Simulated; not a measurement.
# Al(111) with 4 thermally displaced layers, 2x2: scattering by thermal displacements

How much do lattice vibrations at 80 K scatter the electrons of Al? Layers with random displacements are laid between perfect leads, and the resistance is followed against their length. The measured value for the pure metal at this temperature is 0.245 µΩ cm (CRC Handbook of Chemistry and Physics, 84th ed., 2003, Electrical Resistivity of Pure Metals).

Calculated with an electronic-structure code; plane-wave DFT, PBE, PAW files; ballistic transport by layer matching (Landauer), zero bias; PAW set soft_1.

### Step 1. The starting structure

The cell holds 40 atoms: 40 Al. Cell: a = 5.725 Å, b = 5.725 Å, c = 23.429 Å, α = 93.5°, β = 86.5°, γ = 120.0°. It derives from Al. Regions: lead, 24 atoms (24 Al); scattering region, 16 atoms (16 Al). The structure is stacked along c, and the current runs across the ab planes.

### Step 2. With 4 displaced layers

Each atom of 4 layers is moved at random, by amounts drawn from a normal law 0.0621 Å wide in each direction from the Debye model (428 K) at 80 K. The layers about the cell's end stay perfect and serve as the lead. Disorder leaves little or no symmetry, which makes such runs dear. Energies from -0.05 to 0.05 eV in steps of 0.05 eV are too few for the program's thermal sum, so it prints no conductance; for a metal the transmission near the Fermi level serves, at a fraction of the cost.

The input, input.yaml:

```yaml
crystal:
  lattice:
    - [5.7246940741, 0.0, 0.0]
    - [-2.862347037, 4.957730497, 0.0]
    - [1.4311735185, -0.8262884162, 23.3709656917]
  atoms:
    - { symbol: Al, position: [0.9916666667, 0.0083333333, 0.05] }
    - { symbol: Al, position: [0.9916666667, 0.5083333333, 0.05] }
    - { symbol: Al, position: [0.4916666667, 0.0083333333, 0.05] }
    - { symbol: Al, position: [0.4916666667, 0.5083333333, 0.05] }
    - { symbol: Al, position: [0.1416666667, 0.3583333333, 0.15] }
    - { symbol: Al, position: [0.1416666667, 0.8583333333, 0.15] }
    - { symbol: Al, position: [0.6416666667, 0.3583333333, 0.15] }
    - { symbol: Al, position: [0.6416666667, 0.8583333333, 0.15] }
    - { symbol: Al, position: [0.2916666667, 0.2083333333, 0.25] }
    - { symbol: Al, position: [0.2916666667, 0.7083333333, 0.25] }
    - { symbol: Al, position: [0.7916666667, 0.2083333333, 0.25] }
    - { symbol: Al, position: [0.7916666667, 0.7083333333, 0.25] }
    - { symbol: Al, position: [0.9478200742, 0.0717742383, 0.3519717694] }
    - { symbol: Al, position: [0.9602040314, 0.5780887133, 0.3467946065] }
    - { symbol: Al, position: [0.426632463, 0.0417324963, 0.3497135027] }
    - { symbol: Al, position: [0.4521506486, 0.5582779851, 0.3513184687] }
    - { symbol: Al, position: [0.0722494076, 0.4097747201, 0.4475885775] }
    - { symbol: Al, position: [0.1160751264, 0.9198697247, 0.4525241741] }
    - { symbol: Al, position: [0.5945879141, 0.4163064384, 0.4517492286] }
    - { symbol: Al, position: [0.5848621311, 0.9020484513, 0.4496948368] }
    - { symbol: Al, position: [0.2314955445, 0.2507583552, 0.5492465485] }
    - { symbol: Al, position: [0.2392697526, 0.7672311335, 0.5457562522] }
    - { symbol: Al, position: [0.7469277093, 0.2502506046, 0.5485484297] }
    - { symbol: Al, position: [0.7262094244, 0.7564156651, 0.5493415062] }
    - { symbol: Al, position: [0.8903581716, 0.101684596, 0.6502492832] }
    - { symbol: Al, position: [0.9142362741, 0.6132054773, 0.6484746465] }
    - { symbol: Al, position: [0.4009420174, 0.1069821203, 0.6515790208] }
    - { symbol: Al, position: [0.3967224484, 0.6025763572, 0.6448676628] }
    - { symbol: Al, position: [0.0416666667, 0.4583333333, 0.75] }
    - { symbol: Al, position: [0.0416666667, 0.9583333333, 0.75] }
    - { symbol: Al, position: [0.5416666667, 0.4583333333, 0.75] }
    - { symbol: Al, position: [0.5416666667, 0.9583333333, 0.75] }
    - { symbol: Al, position: [0.1916666667, 0.3083333333, 0.85] }
    - { symbol: Al, position: [0.1916666667, 0.8083333333, 0.85] }
    - { symbol: Al, position: [0.6916666667, 0.3083333333, 0.85] }
    - { symbol: Al, position: [0.6916666667, 0.8083333333, 0.85] }
    - { symbol: Al, position: [0.8416666667, 0.1583333333, 0.95] }
    - { symbol: Al, position: [0.8416666667, 0.6583333333, 0.95] }
    - { symbol: Al, position: [0.3416666667, 0.1583333333, 0.95] }
    - { symbol: Al, position: [0.3416666667, 0.6583333333, 0.95] }
kpoints:
  mp_grid: { grid: [5, 5, 1] }
hamiltonian:
  xc: pbe
  pseudopotentials: { kind: paw, paw: { folder: soft_1 } }
scf:
  occupations: { method: fermi_dirac, width: 0.1 }
output:
  transmission:
    leads: [[0, 4]]
    kmesh: [10, 10]
    e_range: [-0.05, 0.05]
    de: 0.05
  write_potential: true
  write_density: true
  volumetric_format: npy
  elf: true
```

On the command line:

```console
$ dft run input.yaml --threads 4 --pin off --max-ram 15360MiB --backend cpu --events-out ev --progress --plain --runs-dir out
```

Numbers of over 12 decimals in the logs are rounded to 6 here.

The log of the run:

```text
Engine: dft, x86_64-unknown-linux-gnu
Pseudopotentials: kind: paw
Pseudopotential: Al, paw, valence charge 3, recommended cutoff 420 eV (normal), soft_1/Al.paw
Functional definition: PBE
  parameter kappa = 0.804
  parameter beta = 0.066725
  exchange = pbe_x(kappa = kappa, mu = beta*pi^2/3)
  correlation = pbe_c(beta = beta)
Crystal: 40 atoms, lattice volume = 663.303 Å³
Basis set: ecut = 420 eV, 13043 PW (Γ)
Bands: 100, of which v1, the nominal top of the filled ones, is band 60 counted from 1 (59 counted from 0)
Symmetry: 1 space group operations
Space group: P1 (ITA 1), of the structure as read, at distance tolerance 8.7e-5 Å
k-points: 13 of 25 (time reversal used)
Non-local potential: Al, projectors of the file, l = 0: 2, l = 1: 2, l = 2: 1
PAW form: soft (Blöchl's): semilocal exchange-correlation on the pseudo side does not see the compensation charge
PAW one-centre angular grid: Al, 110 points (default); XC on 64 Gauss nodes
Initial density: superposition of atomic densities (chi_scale 0.1, normalization cell)
Initial wavefunctions: pseudopotential atomic-orbital guess
Functional: x = pbe(κ = 0.804, μ = 0.219515), c = pbe(β = 0.066725)
SCF iter   1: F=—  HF=-21501.320202 eV  |F-HF|=—  |Δ(HF+E_count)|=         —  Δρ=2.27e-2  dr2=4.00e0  ethr=3.10e-3  ⟨swp⟩=6.2  Hψ=5922  notcnv=0  defer=27
preconditioner: auto → Kerker (q_TF=auto, 2.052 Å⁻¹)  [metal: Δε(μ)=0.013 eV  Ē_g=6.724 eV  σ=0.100 eV  W_gap=0.03  n_scr=86 (ndim 8)  ℏωp=15.8 eV  f_vac=0.000  D(μ)=19.78/eV (n_scr^D=138)]
SCF iter   2: F=—  HF=-21500.730073 eV  |F-HF|=—  |Δ(HF+E_count)|=   5.90e-1  Δρ=1.50e-2  dr2=1.67e0  ethr=3.10e-3  ⟨swp⟩=1.3  Hψ=1504  notcnv=0  defer=28
SCF iter   3: F=—  HF=-21499.932385 eV  |F-HF|=—  |Δ(HF+E_count)|=   7.98e-1  Δρ=8.51e-4  dr2=6.61e-3  ethr=1.39e-3  ⟨swp⟩=2.0  Hψ=1430  notcnv=0  defer=84
SCF iter   4: F=—  HF=-21499.927745 eV  |F-HF|=—  |Δ(HF+E_count)|=   4.64e-3  Δρ=1.69e-4  dr2=2.47e-4  ethr=5.51e-6  ⟨swp⟩=2.5  Hψ=1881  notcnv=0  defer=104
SCF iter   5: F=—  HF=-21499.927694 eV  |F-HF|=—  |Δ(HF+E_count)|=   5.14e-5  Δρ=2.36e-5  dr2=4.31e-6  ethr=2.06e-7  ⟨swp⟩=2.4  Hψ=2011  notcnv=0  defer=104
SCF iter   6: F=—  HF=-21499.927683 eV  |F-HF|=—  |Δ(HF+E_count)|=   1.05e-5  Δρ=3.32e-6  dr2=1.10e-7  ethr=3.60e-9  ⟨swp⟩=1.5  Hψ=1430  notcnv=0  defer=104
SCF iter   7: F=-21499.927683 eV  HF=-21499.927683 eV  |F-HF|=2.90e-9  |Δ(HF+E_count)|=   2.16e-9  Δρ=7.05e-7  dr2=5.88e-9  ethr=8.33e-11  ⟨swp⟩=13.1  Hψ=4975  notcnv=0
SCF 1 converged in 7 iterations: F = -21499.927683 eV  dr2 = 5.88e-9
  greatest PAW one-centre occupation: 0.449 electrons in one spin orbital (limit 2), on the Al atom at site 17 (counted from 0), in its partial waves of l = 0
transmission: 159 of 1508 steps passed
transmission: 306 of 1508 steps passed
[...]
transmission: 1508 of 1508 steps passed
SCF converged after 7 iterations
Free energy (F): -21499.927683 eV
Harris-Foulkes:  -21499.927683 eV  (|F-HF|=2.90e-9)
Internal energy: -21499.281234 eV  (E = F + TS)
E sigma→0 (E₀):  -21499.604459 eV
Entropy (-TS):   -0.646449 eV (-16.161 meV/atom)
Fermi energy:    7.937543 eV
--- Per-component energies (eV) ---
  E_band       = 417.173219
  E_kinetic    = 897.988128
  E_local      = 414.197859  (includes V_loc(G=0)·N_el)
  E_nonlocal   = 399.485139
  E_hartree    = 4.984010
  E_xc         = -1506.031375
  E_vxc        = -1164.872873  (∫ρ·V_xc dr)
  E_paw        = -18775.988576  (= ΣΔE_a)
  E_vpaw       = -139.593045  (= ΣTr[D̂ρ^β])
  E_aug_tail   = -0.000083  (compensation charges beyond the density's cutoff)
  E_ewald      = -2933.916336
  E_smearing   = -0.646449  (= −TS)
  E_closure    = -0.000000  (closes the sum)
  Σ components = -21499.927683   (vs F -21499.927683, Δ=0.00e0)
--- Band table (eV; the first three rows and the last of 13) ---
  k-point 0: bands = [... 56 lower, 6.2830, 6.7442, 6.7562, 6.7702, 6.7859, 7.1012, 7.1213, 7.1476, ... 36 higher]
  k-point 1: bands = [... 56 lower, 6.6498, 6.9217, 7.0478, 7.2161, 7.3707, 7.4078, 7.4587, 7.5623, ... 36 higher]
  k-point 2: bands = [... 56 lower, 7.8478, 7.9509, 8.0483, 8.0962, 8.1606, 8.1951, 8.2378, 8.3758, ... 36 higher]
  k-point 12: bands = [... 56 lower, 7.4573, 7.5363, 7.7901, 7.9645, 7.9871, 8.0066, 8.0800, 8.1010, ... 36 higher]
--- Transmission ---
  basis      : 253 plane waves across, 29 finite elements along
  points     : 52, standing for a mesh of 10 x 10
  energies   : 3 from -0.050000 to 0.050000 eV about the Fermi level, 0.050000 eV apart; the leads are filled to 0.000000 eV, and channels, transmission and decay are at 0.000000 eV
  crystal 0  : Al4, at the sites [0, 4], period 2.3371 Å, over 14.02 Å; its Hamiltonian steps by up to 4.6 meV
    offset         : up to 0.0000 Å between an atom of the period and one for which it stands
    channels       : 5.410000e0 a spin
    conductance    : none, the energies end too early or step too widely for 300 K: set another output.transmission.e_range or a lower de, or, where they end at an eighth of basis.ecutwfc, a higher one
  junction   : crystal 0 to crystal 0, 0.70 to 21.73 Å
    transmission   : 5.292425e0 a spin
    conductance    : none, the energies end too early or step too widely for 300 K: set another output.transmission.e_range or a lower de, or, where they end at an eighth of basis.ecutwfc, a higher one
```

Wall time 3.2 min (4 threads of Intel Xeon Platinum 8559C (Emerald Rapids), shared host); peak memory 1.8 GiB; 11 min of CPU time.

The column dr2 measures how far the density is from self-consistency, as an energy; F and HF (Harris–Foulkes) agree once it is small.

This step gave:

* free energy: -21499.9277 eV
* energy at zero smearing: -21499.6045 eV
* Fermi energy: 7.938 eV
* cell area: 28.38 Å²
* transmission per spin nearest the Fermi level: 5.292
* open channels per spin nearest the Fermi level: 5.41
* step of the lead's potential: 4.6 meV

Per spin. Transmission, zone mean against energy, zero at the Fermi level:

| energy (eV) | transmission, zone mean |
| --- | --- |
| -0.0500 | 5.19 |
| 0.0000 | 5.29 |
| 0.0500 | 5.45 |

Per spin. Table of open channels, zone mean, lead by energy, zero at the Fermi level:

```csv
energy (eV),"open channels, zone mean, lead"
-0.0500,5.29
0.0000,5.41
0.0500,5.59
```

Transmission over k1 and k2. At 0.0000 eV from the Fermi level.

Values, 10 rows by 10 columns:
```
4.90 5.81 5.87 4.80 5.83 5.68 4.89 2.98 3.94 2.98
3.86 5.86 4.92 6.94 6.94 4.90 5.80 3.92 3.96 3.96
3.86 4.72 6.93 6.92 6.89 6.89 6.91 4.14 3.94 2.98
4.90 5.87 6.92 6.88 5.96 5.95 6.89 6.90 5.85 4.92
3.95 5.79 4.87 6.92 5.96 6.94 5.96 6.92 4.87 5.79
4.90 4.92 5.85 6.90 6.89 5.95 5.96 6.88 6.92 5.87
3.86 2.98 3.94 4.14 6.91 6.89 6.89 6.92 6.93 4.72
3.86 3.96 3.96 3.92 5.80 4.90 6.94 6.94 4.92 5.86
4.90 2.98 3.94 2.98 4.89 5.68 5.83 4.80 5.87 5.81
3.94 4.92 3.92 3.94 4.92 3.96 4.92 3.94 3.92 4.92
```
Columns: k1 (b1) from -0.5 to 0.4; rows upwards: k2 (b2) from -0.5 to 0.4.

Open channels over k1 and k2. At 0.0000 eV from the Fermi level.

Ten even steps from '_' (3.00) to '@' (7.00):
```
++####++####++__::__
::##++@@@@++##::::::
::++@@@@@@@@@@++::__
++##@@@@####@@@@##++
::##++@@##@@##@@++##
++++##@@@@####@@@@##
::__::++@@@@@@@@@@++
::::::::##++@@@@++##
++__::__++####++####
::++::::++::++::::++
```
Columns: k1 (b1) from -0.5 to 0.4; rows upwards: k2 (b2) from -0.5 to 0.4.

Valence density in the ca plane at fractional y = 0.042, with atoms of Al within 0.2 Å of it. It is the smooth field of the valence electrons, not physical close to the nuclei.

Values in e/Å³, 8 rows by 16 columns, each cell a mean:
```
0.16 0.14 0.19 0.19 0.10 0.17 0.18 0.15 0.14 0.20 0.19 0.13 0.19 0.20 0.18 0.17
0.20 0.19 0.20 0.18 0.18 0.20 0.20 0.18 0.17 0.21 0.19 0.14 0.19 0.20 0.17 0.15
0.20 0.20 0.20 0.17 0.19 0.18 0.19 0.20 0.21 0.21 0.16 0.20 0.20 0.19 0.18 0.18
0.17 0.15 0.20 0.19 0.16 0.19 0.20 0.19 0.19 0.20 0.16 0.20 0.21 0.17 0.16 0.19
0.16 0.14 0.19 0.20 0.09 0.17 0.20 0.18 0.15 0.19 0.18 0.13 0.19 0.21 0.18 0.17
0.20 0.19 0.20 0.19 0.18 0.20 0.21 0.20 0.18 0.20 0.18 0.15 0.19 0.20 0.17 0.15
0.20 0.20 0.20 0.17 0.20 0.19 0.18 0.19 0.23 0.21 0.15 0.19 0.20 0.19 0.18 0.18
0.17 0.15 0.19 0.19 0.17 0.19 0.19 0.18 0.19 0.20 0.16 0.19 0.20 0.17 0.16 0.19
```
Columns run along c (16.0 Å, from fractional 0.16 to 0.84 of the cell), rows up along a (5.7 Å). Atoms in or near the plane, at fractional coordinates: Al at (0.35, 0.95), Al at (0.35, 0.43).

Electrostatic potential energy in the ca plane at fractional y = 0.042, with atoms of Al within 0.2 Å of it. With pseudopotentials it is smooth inside the atoms' cores, unlike the true potential.

Values in eV, 8 rows by 16 columns, each cell a mean:
```
 8.1  9.1  7.8  4.2  2.3 -1.4  8.4  8.8  9.1  7.7  4.2 -2.7 -1.0  3.7  2.5  8.2
 2.8  5.3  0.2  6.5 -2.6  1.4  4.2  4.4  8.1  6.5  4.8 -3.3 -1.3  6.5  6.9  8.3
 2.3  4.3 -3.3  7.2  6.3  7.5 -2.9 -4.3  5.7  3.2  8.2  3.3  5.6 -3.2 -3.3  7.7
 7.9  8.5  6.0  5.3 -4.0  1.4  2.4  0.9  7.2  5.3  7.9  1.6  5.2 -3.6 -4.2  7.2
 8.2  9.1  7.8  3.0  3.9 -1.2  7.7  7.8  8.9  7.6  4.7 -2.6 -1.4  3.5  2.4  8.2
 2.7  5.3  0.1  5.8 -3.3  1.3  1.8  0.5  7.8  6.8  5.7 -4.2 -1.3  6.5  6.9  8.3
 2.3  4.3 -3.2  7.1  5.6  7.2 -3.1 -6.0  5.2  3.5  8.4  4.6  6.0 -3.2 -3.3  7.7
 7.9  8.5  6.0  5.8 -4.1  0.7  3.5  0.9  6.9  4.8  7.8  2.5  6.0 -3.7 -4.3  7.1
```
Columns run along c (16.0 Å, from fractional 0.16 to 0.84 of the cell; values clipped at the 3rd and 97th percentile), rows up along a (5.7 Å). Atoms in or near the plane, at fractional coordinates: Al at (0.35, 0.95), Al at (0.35, 0.43).

ELF in the ca plane at fractional y = 0.042, with atoms of Al within 0.2 Å of it. It is the smooth field of the valence electrons, not physical close to the nuclei.

Ten even steps from '0' (0.06) to '9' (0.66), each cell a mean:
```
75324688888211289887543468888852269999777678
86545789888300289887533468988840028989976457
98777899878744799998754579988840028988875446
89989877767899888987777789977775579999876557
89889877766789877754788999875578999996457778
98667899877899877754688999865568998972016988
86445799888645888887776789875578999982016988
75324688898210488898754578877775589997447878
86434688897132289998643468888850038999876567
97656899888401499999754578888840027989875446
99888888877766888987777789987863258989975446
89999877766799878753589999976677889998777667
98878888766799877742589999864468988884137878
87556899877878888876688899865568888871016988
75334688888411588898766689876677899984127888
```
Columns run along c (16.0 Å, from fractional 0.16 to 0.84 of the cell), rows up along a (5.7 Å). Atoms in or near the plane, at fractional coordinates: Al at (0.35, 0.95), Al at (0.35, 0.43).

Over the solved energies the transmission per spin lies between 5.19 and 5.45, out of 5.43 channels of the lead on average (up to 5.59).

[end of part 1 of 2]

[Logs are printed without paths, hosts, clocks, repeated set-up lines and the standing remarks that a program may print on its own settings, such as how far it seeks lower states.]

[Hosts, paths, dates, database ids (printed as entryN), source tags and the programs' standing remarks are cut or masked in the printed files.]
